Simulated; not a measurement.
# Dielectric function and optical constants of SrHg2N2 (model structure)

Aim: the dielectric function of SrHg2N2 (model structure), and the optical constants that follow from it. The cell was made here by substitution or stacking, whether or not such a phase is known. It was built so: All Cd replaced by Hg and P replaced by N in the P-3m1 structure of SrCd2P2.

Method: DFT, PBE, plane-wave PAW, default files, scalar-relativistic, independent-particle optical response without local fields.

## (1) Set-up

Symmetry: P-3m1, No. 164, trigonal system. Conventional cell: a = 3.819 Å, b = 3.819 Å, c = 6.405 Å, α = 90.00°, β = 90.00°, γ = 120.00°. Hg has 4 N at 2.32 to 2.44 Å nearest. Sr has 6 N at 2.74 Å nearest. Nearest to N lie 4 Hg at 2.32 to 2.44 Å and 3 Sr at 2.74 Å. All Cd replaced by Hg and P replaced by N in the P-3m1 structure of SrCd2P2. Farther neighbours and most contacts between anions are not listed.

As a file:

```cif
data_structure
_symmetry_space_group_name_H-M 'P-3m1'
_symmetry_Int_Tables_number 164
_cell_length_a 3.8191
_cell_length_b 3.8191
_cell_length_c 6.4052
_cell_angle_alpha 90.000
_cell_angle_beta 90.000
_cell_angle_gamma 120.000
_cell_volume 80.91
loop_
_atom_site_label
_atom_site_type_symbol
_atom_site_symmetry_multiplicity
_atom_site_Wyckoff_symbol
_atom_site_fract_x
_atom_site_fract_y
_atom_site_fract_z
_atom_site_occupancy
Hg1 Hg 2 d 0.66667 0.33333 0.36513 1
Sr1 Sr 1 a 0.00000 0.00000 0.00000 1
N1 N 2 d 0.33333 0.66667 0.25433 1
```

## (2) Relaxation

The structure was built or cut out here, so it is relaxed before any spectrum is computed.

This step: DFT, PBE, plane-wave PAW, default files, scalar-relativistic, relaxation.

input.yaml reads:

```yaml
crystal:
  lattice:
    - [3.8191166, 0.0, 0.0]
    - [-1.9095583, 3.30745199, 0.0]
    - [0.0, 0.0, 6.40519757]
  atoms:
    - { symbol: Hg, position: [0.66666667, 0.33333333, 0.36512872] }
    - { symbol: Hg, position: [0.33333333, 0.66666667, 0.63487128] }
    - { symbol: Sr, position: [0.0, 0.0, 0.0] }
    - { symbol: "N", position: [0.33333333, 0.66666667, 0.25432521] }
    - { symbol: "N", position: [0.66666667, 0.33333333, 0.74567479] }
kpoints:
  mp_grid: { grid: [7, 7, 4] }
scf:
  occupations: { method: fermi_dirac, width: 0.05 }
hamiltonian:
  xc: pbe
  pseudopotentials: { kind: paw }
output:
  forces: true
  stress: true
relax:
  f_tol: 0.02
  max_steps: 50
  cell: {}
```

Launch:

```console
$ dft run input.yaml --threads 4 --pin off --max-ram 8192MiB --backend cpu --events-out ev --progress --plain --runs-dir out
```

Numbers of over 12 decimals in the logs are rounded to 6 here.

The log of the run:

```text
Engine: dft, x86_64-unknown-linux-gnu
Pseudopotentials: kind: paw
Pseudopotential: Hg, paw, valence charge 20, recommended cutoff 420 eV (normal), Hg.paw
Pseudopotential: Sr, paw, valence charge 10, recommended cutoff 420 eV (normal), Sr.paw
Pseudopotential: N, paw, valence charge 5, recommended cutoff 420 eV (normal), N.paw
Functional definition: PBE
  parameter kappa = 0.804
  parameter beta = 0.066725
  exchange = pbe_x(kappa = kappa, mu = beta*pi^2/3)
  correlation = pbe_c(beta = beta)
Crystal: 5 atoms, lattice volume = 80.908 Å³
Basis set: ecut = 420 eV, 1581 PW (Γ), exchange–correlation on 54×54×90 points (8 copies of the dense FFT grid, shifted against one another)
Bands: 36, of which v1, the nominal top of the filled ones, is band 30 counted from 1 (29 counted from 0)
Symmetry: 12 space group operations
Space group: P-3m1 (ITA 164), of the structure as read, at distance tolerance 4.3e-5 Å
k-points: 28 of 196
Non-local potential: Hg, projectors of the file, l = 0: 3, l = 1: 2, l = 2: 2, l = 3: 1
Non-local potential: Sr, projectors of the file, l = 0: 3, l = 1: 2, l = 2: 2
Non-local potential: N, projectors of the file, l = 0: 2, l = 1: 2, l = 2: 1
PAW form: soft (Blöchl's): semilocal exchange-correlation on the pseudo side does not see the compensation charge
PAW one-centre angular grid: Hg, 590 points (default); XC on 64 Gauss nodes
PAW one-centre angular grid: Sr, 110 points (default); XC on 64 Gauss nodes
PAW one-centre angular grid: N, 110 points (default); XC on 64 Gauss nodes
Initial density: superposition of atomic densities (neutral atoms: chi_scale 0, normalization atom), corrected by the library's trained network
Initial wavefunctions: pseudopotential atomic-orbital guess
Functional: x = pbe(κ = 0.804, μ = 0.219515), c = pbe(β = 0.066725)
SCF iter   1: F=—  HF=-31936.464614 eV  |F-HF|=—  |Δ(HF+E_count)|=         —  Δρ=2.84e-3  dr2=1.13e-2  ethr=1.77e-3  ⟨swp⟩=7.6  Hψ=4613  notcnv=0  defer=1
preconditioner: auto → Kerker (q_TF=auto, 2.596 Å⁻¹)  [metal: Δε(μ)=0.121 eV  Ē_g=11.705 eV  σ=0.050 eV  W_gap=0.46  n_scr=22 (ndim 8)  ℏωp=26.8 eV  f_vac=0.005  D(μ)=0.33/eV (n_scr^D=0)]
SCF iter   2: F=—  HF=-31936.468318 eV  |F-HF|=—  |Δ(HF+E_count)|=   3.70e-3  Δρ=1.21e-3  dr2=1.26e-3  ethr=1.89e-5  ⟨swp⟩=2.0  Hψ=1604  notcnv=0  defer=7
SCF iter   3: F=—  HF=-31936.468359 eV  |F-HF|=—  |Δ(HF+E_count)|=   4.12e-5  Δρ=5.26e-4  dr2=3.46e-4  ethr=2.11e-6  ⟨swp⟩=2.5  Hψ=1476  notcnv=0  defer=7
SCF iter   4: F=—  HF=-31936.468337 eV  |F-HF|=—  |Δ(HF+E_count)|=   2.19e-5  Δρ=1.61e-4  dr2=3.99e-5  ethr=5.77e-7  ⟨swp⟩=2.5  Hψ=1469  notcnv=0  defer=7
SCF iter   5: F=—  HF=-31936.468315 eV  |F-HF|=—  |Δ(HF+E_count)|=   2.24e-5  Δρ=4.41e-5  dr2=1.87e-6  ethr=6.65e-8  ⟨swp⟩=2.3  Hψ=1440  notcnv=0  defer=7
SCF iter   6: F=—  HF=-31936.468317 eV  |F-HF|=—  |Δ(HF+E_count)|=   2.15e-6  Δρ=1.08e-5  dr2=1.76e-7  ethr=3.11e-9  ⟨swp⟩=2.0  Hψ=1449  notcnv=0  defer=7
SCF iter   7: F=-31936.468317 eV  HF=-31936.468317 eV  |F-HF|=7.39e-8  |Δ(HF+E_count)|=   1.34e-7  Δρ=5.97e-6  dr2=8.96e-8  ethr=1.67e-10  ⟨swp⟩=5.0  Hψ=3607  notcnv=0
SCF 1 converged in 7 iterations: F = -31936.468317 eV  dr2 = 8.96e-8
  greatest PAW one-centre occupation: 1.000 electrons in one spin orbital (limit 2), on the Hg atom at site 1 (counted from 0), in its partial waves of l = 0
relax step   1: F+E_penalty+E_count = -31936.46831701 eV  Δ(F+E_penalty+E_count) = +0.000e0 eV  max|allowed force component| = 1.364e0 eV/Å  Δτ_max = 0.0000 Å  P = +13.065 GPa  Ω = 80.908 Å³  (7 SCF iters, dr2 threshold 1.00e-7 eV, accepted)
Crystal: 5 atoms, lattice volume = 91.739 Å³
Basis set: ecut = 420 eV, 1787 PW (Γ), exchange–correlation on 54×54×90 points (8 copies of the dense FFT grid, shifted against one another)
Initial density: handed on by an earlier stage of this run
Initial wavefunctions: those handed on with the density
iter 1 solved again at ethr=2.19e-3 eV; its pass at ethr=3.10e-3 eV (dr2=1.31e0 eV) is discarded
SCF iter   1: F=—  HF=-31937.231859 eV  |F-HF|=—  |Δ(HF+E_count)|=         —  Δρ=2.63e-2  dr2=1.33e0  ethr=2.19e-3  ⟨swp⟩=1.0  Hψ=5710  notcnv=0
preconditioner: auto → Kerker (q_TF=auto, 2.542 Å⁻¹)  [metal: Δε(μ)=0.106 eV  Ē_g=11.187 eV  σ=0.050 eV  W_gap=0.45  n_scr=22 (ndim 8)  ℏωp=25.1 eV  f_vac=0.025  D(μ)=0.41/eV (n_scr^D=0)]
SCF iter   2: F=—  HF=-31937.030350 eV  |F-HF|=—  |Δ(HF+E_count)|=   2.02e-1  Δρ=9.21e-3  dr2=3.24e-1  ethr=2.19e-3  ⟨swp⟩=2.0  Hψ=1294  notcnv=0
SCF iter   3: F=—  HF=-31936.987844 eV  |F-HF|=—  |Δ(HF+E_count)|=   4.25e-2  Δρ=4.78e-3  dr2=1.39e-1  ethr=5.40e-4  ⟨swp⟩=1.6  Hψ=1261  notcnv=0  defer=6
SCF iter   4: F=—  HF=-31936.957684 eV  |F-HF|=—  |Δ(HF+E_count)|=   3.02e-2  Δρ=1.87e-3  dr2=1.19e-2  ethr=2.32e-4  ⟨swp⟩=2.6  Hψ=1318  notcnv=0  defer=26
SCF iter   5: F=—  HF=-31936.955678 eV  |F-HF|=—  |Δ(HF+E_count)|=   2.01e-3  Δρ=7.47e-4  dr2=7.19e-4  ethr=1.98e-5  ⟨swp⟩=2.4  Hψ=1450  notcnv=0  defer=26
SCF iter   6: F=—  HF=-31936.955901 eV  |F-HF|=—  |Δ(HF+E_count)|=   2.23e-4  Δρ=2.47e-4  dr2=9.08e-5  ethr=1.20e-6  ⟨swp⟩=2.1  Hψ=1435  notcnv=0  defer=26
SCF iter   7: F=—  HF=-31936.955937 eV  |F-HF|=—  |Δ(HF+E_count)|=   3.59e-5  Δρ=9.54e-5  dr2=1.26e-5  ethr=1.51e-7  ⟨swp⟩=2.0  Hψ=1484  notcnv=0  defer=29
SCF iter   8: F=—  HF=-31936.955947 eV  |F-HF|=—  |Δ(HF+E_count)|=   9.57e-6  Δρ=3.59e-5  dr2=1.77e-6  ethr=2.10e-8  ⟨swp⟩=2.0  Hψ=1423  notcnv=0  defer=29
SCF iter   9: F=-31936.955947 eV  HF=-31936.955947 eV  |F-HF|=1.63e-8  |Δ(HF+E_count)|=   7.73e-7  Δρ=1.09e-5  dr2=1.65e-7  ethr=8.33e-10  ⟨swp⟩=4.9  Hψ=3522  notcnv=0
SCF 2 converged in 9 iterations: F = -31936.955947 eV  dr2 = 1.65e-7
relax step   2: F+E_penalty+E_count = -31936.95594746 eV  Δ(F+E_penalty+E_count) = -4.876e-1 eV  max|allowed force component| = 1.890e-1 eV/Å  Δτ_max = 0.1262 Å  P = -2.386 GPa  Ω = 91.739 Å³  energy of the carried Pulay correction = -1.611e-2 eV  (9 SCF iters, dr2 threshold 5.00e-7 eV, accepted)
Crystal: 5 atoms, lattice volume = 89.444 Å³
Basis set: ecut = 420 eV, 1763 PW (Γ), exchange–correlation on 54×54×90 points (8 copies of the dense FFT grid, shifted against one another)
iter 1 solved again at ethr=2.05e-5 eV; its pass at ethr=3.10e-3 eV (dr2=1.23e-2 eV) is discarded
SCF iter   1: F=—  HF=-31937.029711 eV  |F-HF|=—  |Δ(HF+E_count)|=         —  Δρ=3.60e-3  dr2=1.26e-2  ethr=2.05e-5  ⟨swp⟩=2.4  Hψ=5709  notcnv=0
preconditioner: auto → LDOS  [metal: Δε(μ)=0.071 eV  Ē_g=11.079 eV  σ=0.050 eV  W_gap=0.34  n_scr=22 (ndim 8)  ℏωp=25.4 eV  f_vac=0.015  D(μ)=0.48/eV (n_scr^D=2)  β→1.0]
SCF iter   2: F=—  HF=-31937.032184 eV  |F-HF|=—  |Δ(HF+E_count)|=   2.47e-3  Δρ=2.17e-3  dr2=2.14e-2  ethr=2.05e-5  ⟨swp⟩=2.8  Hψ=1823  notcnv=0
SCF iter   3: F=—  HF=-31937.027842 eV  |F-HF|=—  |Δ(HF+E_count)|=   4.34e-3  Δρ=7.80e-4  dr2=2.32e-3  ethr=2.05e-5  ⟨swp⟩=2.3  Hψ=1637  notcnv=0
SCF iter   4: F=—  HF=-31937.027338 eV  |F-HF|=—  |Δ(HF+E_count)|=   5.04e-4  Δρ=1.80e-4  dr2=3.22e-5  ethr=3.87e-6  ⟨swp⟩=2.0  Hψ=1659  notcnv=0  defer=1
SCF iter   5: F=—  HF=-31937.027372 eV  |F-HF|=—  |Δ(HF+E_count)|=   3.47e-5  Δρ=4.49e-5  dr2=1.40e-6  ethr=5.36e-8  ⟨swp⟩=2.0  Hψ=1435  notcnv=0  defer=1
SCF iter   6: F=-31937.027373 eV  HF=-31937.027373 eV  |F-HF|=1.97e-8  |Δ(HF+E_count)|=   5.05e-7  Δρ=1.43e-5  dr2=1.51e-7  ethr=8.33e-10  ⟨swp⟩=5.0  Hψ=3616  notcnv=0
SCF 3 converged in 6 iterations: F = -31937.027373 eV  dr2 = 1.51e-7
relax step   3: F+E_penalty+E_count = -31937.02737298 eV  Δ(F+E_penalty+E_count) = -7.143e-2 eV  max|allowed force component| = 7.802e-2 eV/Å  Δτ_max = 0.0422 Å  P = -0.547 GPa  Ω = 89.444 Å³  energy of the carried Pulay correction = -1.287e-2 eV  (6 SCF iters, dr2 threshold 5.00e-7 eV, accepted)
[... from here on, the SCF cycles and remarks between the steps are left out ...]
relax step   4: F+E_penalty+E_count = -31937.04307254 eV  Δ(F+E_penalty+E_count) = -1.570e-2 eV  max|allowed force component| = 1.235e-1 eV/Å  Δτ_max = 0.0226 Å  P = -1.500 GPa  Ω = 90.511 Å³  energy of the carried Pulay correction = -1.439e-2 eV  (6 SCF iters, dr2 threshold 5.00e-7 eV, accepted)
relax step   5: F+E_penalty+E_count = -31937.05377656 eV  Δ(F+E_penalty+E_count) = -1.070e-2 eV  max|allowed force component| = 1.031e-1 eV/Å  Δτ_max = 0.0332 Å  P = +0.001 GPa  Ω = 88.800 Å³  energy of the carried Pulay correction = -1.194e-2 eV  (6 SCF iters, dr2 threshold 5.00e-7 eV, accepted)
relax step   6: F+E_penalty+E_count = -31937.05642058 eV  Δ(F+E_penalty+E_count) = -2.644e-3 eV  max|allowed force component| = 1.911e-2 eV/Å  Δτ_max = 0.0187 Å  P = +0.031 GPa  Ω = 88.924 Å³  energy of the carried Pulay correction = -1.212e-2 eV  (5 SCF iters, dr2 threshold 5.00e-7 eV, accepted)
relax step   7: F+E_penalty+E_count = -31937.05643882 eV  Δ(F+E_penalty+E_count) = -1.824e-5 eV  max|allowed force component| = 4.269e-3 eV/Å  Δτ_max = 0.0032 Å  P = +0.012 GPa  Ω = 88.981 Å³  energy of the carried Pulay correction = -1.220e-2 eV  (6 SCF iters, dr2 threshold 1.03e-8 eV, accepted)
relax step   8: F+E_penalty+E_count = -31937.07744348 eV  Δ(F+E_penalty+E_count) = -2.100e-2 eV  max|allowed force component| = 5.259e-3 eV/Å  Δτ_max = 0.0000 Å  P = +0.296 GPa  Ω = 88.981 Å³  stress off target by 4.97e-1 GPa  SCF on the basis re-selected at this cell (its energy is not comparable with the rows above)  (7 SCF iters)
relax step   9: F+E_penalty+E_count = -31937.07763344 eV  Δ(F+E_penalty+E_count) = -1.900e-4 eV  max|allowed force component| = 1.511e-3 eV/Å  Δτ_max = 0.0038 Å  P = +0.038 GPa  Ω = 89.330 Å³  energy of the carried Pulay correction = -5.190e-4 eV  (5 SCF iters, dr2 threshold 5.00e-7 eV, accepted)
relax step  10: F+E_penalty+E_count = -31937.07756949 eV  Δ(F+E_penalty+E_count) = +6.395e-5 eV  max|allowed force component| = 2.370e-4 eV/Å  Δτ_max = 0.0006 Å  P = -0.001 GPa  Ω = 89.381 Å³  energy of the carried Pulay correction = -5.950e-4 eV  (5 SCF iters, dr2 threshold 9.56e-9 eV, accepted)
iter 1 solved again at ethr=2.78e-6 eV; its pass at ethr=3.10e-3 eV (dr2=1.67e-3 eV) is discarded
SCF iter   1: F=—  HF=-31937.078043 eV  |F-HF|=—  |Δ(HF+E_count)|=         —  Δρ=1.20e-4  dr2=3.51e-7  ethr=2.78e-6  ⟨swp⟩=3.0  Hψ=6983  notcnv=0
eigensolver tolerance schedule: the retry pair's looser diagonalisation over-reported the residual by 4758.84 of it (diagonalisation noise at an unbounded share of the residual, at the tolerance the schedule requests for it); recorded, not acted on — ethr = c·dr2/N_el stays at c = 1.0e-1
preconditioner: auto → LDOS  [metal: Δε(μ)=0.028 eV  Ē_g=11.091 eV  σ=0.050 eV  W_gap=0.14  n_scr=22 (ndim 8)  ℏωp=25.5 eV  f_vac=0.011  D(μ)=0.50/eV (n_scr^D=2)  β→1.0]
SCF iter   2: F=—  HF=-31937.078183 eV  |F-HF|=—  |Δ(HF+E_count)|=   1.40e-4  Δρ=1.18e-5  dr2=1.42e-7  ethr=5.85e-10  ⟨swp⟩=3.2  Hψ=2508  notcnv=0
SCF iter   3: F=—  HF=-31937.078183 eV  |F-HF|=—  |Δ(HF+E_count)|=   4.65e-8  Δρ=9.30e-6  dr2=1.01e-7  ethr=2.37e-10  ⟨swp⟩=2.1  Hψ=1519  notcnv=0
SCF iter   4: F=—  HF=-31937.078183 eV  |F-HF|=—  |Δ(HF+E_count)|=   1.58e-8  Δρ=3.96e-6  dr2=1.64e-8  ethr=1.68e-10  ⟨swp⟩=2.0  Hψ=1136  notcnv=0
SCF iter   5: F=—  HF=-31937.078183 eV  |F-HF|=—  |Δ(HF+E_count)|=  2.22e-10  Δρ=7.56e-7  dr2=7.78e-10  ethr=2.73e-11  ⟨swp⟩=2.0  Hψ=1144  notcnv=0
SCF iter   6: F=-31937.078183 eV  HF=-31937.078183 eV  |F-HF|=3.64e-12  |Δ(HF+E_count)|=  1.09e-10  Δρ=1.62e-7  dr2=2.25e-11  ethr=1.00e-12  ⟨swp⟩=4.0  Hψ=4550  notcnv=0
SCF 11 converged in 6 iterations: F = -31937.078183 eV  dr2 = 2.25e-11
relax step  11: F+E_penalty+E_count = -31937.07818334 eV  Δ(F+E_penalty+E_count) = -6.139e-4 eV  max|allowed force component| = 3.388e-4 eV/Å  Δτ_max = 0.0000 Å  P = +0.002 GPa  Ω = 89.381 Å³  stress off target by 1.50e-2 GPa  SCF on the basis re-selected at this cell (its energy is not comparable with the rows above)  (6 SCF iters)
basis re-selected at this cell: Δ(F+E_penalty+E_count) = -6.139e-4 eV, ΔP = +0.003 GPa vs the last step (what re-selecting the basis moved, of the pressure what is left beyond the Pulay correction that the steps carried, after the strain that the cell walked since its last selection, with what the two solves' SCF thresholds leave and, on support functions, any second-order correction that the steps lacked; it is no m [...]
SCF converged after 6 iterations
Free energy (F): -31937.078183 eV
Harris-Foulkes:  -31937.078183 eV  (|F-HF|=3.64e-12)
Internal energy: -31937.074124 eV  (E = F + TS)
E sigma→0 (E₀):  -31937.076154 eV
Entropy (-TS):   -0.004059 eV (-0.812 meV/atom)
Fermi energy:    11.860657 eV
--- Per-component energies (eV) ---
  E_band       = -867.860819
  E_kinetic    = 1702.975320
  E_local      = -6792.340829  (includes V_loc(G=0)·N_el)
  E_nonlocal   = 440.157517
  E_hartree    = 2787.560597
  E_xc         = -732.545331
  E_vxc        = -837.086799  (∫ρ·V_xc dr)
  E_paw        = -22835.117846  (= ΣΔE_a)
  E_vpaw       = -956.689107  (= ΣTr[D̂ρ^β])
  E_aug_tail   = 0.002028  (compensation charges beyond the density's cutoff)
  E_ewald      = -6507.765580
  E_smearing   = -0.004059  (= −TS)
  E_closure    = -0.000000  (closes the sum)
  Σ components = -31937.078183   (vs F -31937.078183, Δ=0.00e0)
--- Forces (eV/Å), atoms counted from 1 ---
  atom   1  Hg     0.00000000    -0.00000000    -0.00011482
  atom   2  Hg    -0.00000000     0.00000000     0.00011482
  atom   3  Sr    -0.00000000     0.00000000     0.00000000
  atom   4  N      0.00000000     0.00000000     0.00033883
  atom   5  N      0.00000000    -0.00000000    -0.00033883
  max |Σ_I F_I| component: 1.85e-17 eV/Å
--- Stress (GPa, compression-positive) ---
       -0.004925       0.000000       0.000000
        0.000000      -0.004925      -0.000000
        0.000000      -0.000000       0.014957
  P = ⅓ Tr σ = 0.0017 GPa (0.017 kbar)
--- Relaxed structure (9 steps of the walk, 9 accepted, 2 SCFs on fresh bases) ---
  F+E_penalty+E_count = -31937.07818334 eV   max|allowed force component| = 3.388e-4 eV/Å   (the final SCF, on the basis selected at the relaxed cell)
  cell:  # Å, volume = 89.3810 Å³
    - [3.870803, 0.0, 0.0]
    - [-1.935402, 3.352214, 0]
    - [0.0, 0, 6.888303]
  atoms:
    - { symbol: Hg, position: [0.666667, 0.333333, 0.345913] }
    - { symbol: Hg, position: [0.333333, 0.666667, 0.654087] }
    - { symbol: Sr, position: [0, 0, 2.1666447687443403e-19] }
    - { symbol: N, position: [0.333333, 0.666667, 0.226298] }
    - { symbol: N, position: [0.666667, 0.333333, 0.773702] }
```

Run time: 10 s. Hardware: 4 threads of Intel Xeon Platinum 8488C (Sapphire Rapids), shared host; peak memory 0.52 GiB; 34 s of CPU time.

Step by step:

```csv
step,energy less that of the first step (eV),largest force component (eV/Å),pressure (GPa),volume (Å³)
1,0.0000,1.3644,13.06,80.91
2,-0.4876,0.1890,-2.39,91.74
3,-0.5591,0.0780,-0.55,89.44
4,-0.5748,0.1235,-1.50,90.51
5,-0.5855,0.1031,0.00,88.80
6,-0.5881,0.0191,0.03,88.92
7,-0.5881,0.0043,0.01,88.98
8*,-0.6091,0.0053,0.30,88.98
9,-0.6093,0.0015,0.04,89.33
10,-0.6093,0.0002,0.00,89.38
11*,-0.6099,0.0003,0.00,89.38
```

Relaxation steps marked * repeat the geometry before them on a plane-wave basis chosen anew for their cell, so energy and pressure can jump there.

The run keeps the 12 symmetry operations that it works with, so distortions that break them were not tested.

```csv
"conventional cell, symmetrised",before,after,change
a (Å),3.819,3.871,+1.4 %
b (Å),3.819,3.871,+1.4 %
c (Å),6.405,6.888,+7.5 %
volume (Å³/atom),16.18,17.88,+10.5 %
```

The atoms that moved most (Å, as changes of fractional coordinates times the final cell):

```csv
atom,dx,dy,dz,length
N5,0.000,0.000,0.193,0.193
N4,0.000,0.000,-0.193,0.193
Hg2,0.000,0.000,0.132,0.132
Hg1,0.000,0.000,-0.132,0.132
```

The relaxation ends with a largest force component of 3.4e-4 eV/Å and a pressure of 0.00 GPa.

(Continued in part 2 of 2.)

[Logs are printed without paths, hosts, clocks, repeated set-up lines and the standing remarks that a program may print on its own settings, such as how far it seeks lower states.]

[Hosts, paths, dates, database ids (printed as entryN), source tags and the programs' standing remarks are cut or masked in the printed files.]
